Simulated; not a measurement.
Entries from a set of simulations; values are calculated unless marked as measured.

```xyz
5
Lattice="3.466 0.000 0.000 -1.733 3.002 0.000 0.000 0.000 23.598" Properties=species:S:1:pos:R:3 subject="Sc2CS2 MXene monolayer in a perpendicular field" method="plane-wave DFT, PBE-D3(BJ), built-in PAW (and 10 further levels or steps)" program="unnamed code" settings_of_one_run="cutoff 420 eV, 18×18×1 k-mesh, smearing width 0.05 eV, 1 layers, stack Sc2CS2 MXene monolayer" cost="18 runs, 4.4 min in all on 4 threads of Intel Xeon Platinum 8259CL at 2.50GHz (Skylake/Cascade Lake), shared host (the runs of this entry)" notes="The program’s warnings: xc potential rough in thin density. There is no gap over 0.03 eV, with or without the field. The main runs have no spin polarisation; a magnetic state could lie lower and would change these results. The MXene’s terminations sit over the metal atoms of its far layer; the site over carbon or nitrogen, which some compounds prefer, was not run." gap_without_field="none" work_function_upper_face="6.83 eV" equivalent_conductor_thickness_atoms_held="7.56 Å" equivalent_conductor_thickness_atoms_relaxed="7.58 Å" equivalent_conductor_thickness_lda="7.58 Å" equivalent_conductor_thickness_pbe="7.56 Å" equivalent_conductor_thickness_r2scan="7.53 Å" equivalent_conductor_thickness_hse06="7.53 Å"
S     0.000    2.001    9.000
Sc    1.733    1.001   10.466
C     0.000    0.000   11.799
Sc    0.000    2.001   13.133
S     1.733    1.001   14.598
```

[Logs are printed without paths, hosts, clocks, repeated set-up lines and the standing remarks that a program may print on its own settings, such as how far it seeks lower states.]

[Hosts, paths, dates, database ids (printed as entryN), source tags and the programs' standing remarks are cut or masked in the printed files.]

[Maps of the electrostatic potential energy from the program leave out the sawtooth potential of an applied field or a dipole correction, so their vacuum need not be flat; planar profiles and work functions include it.]
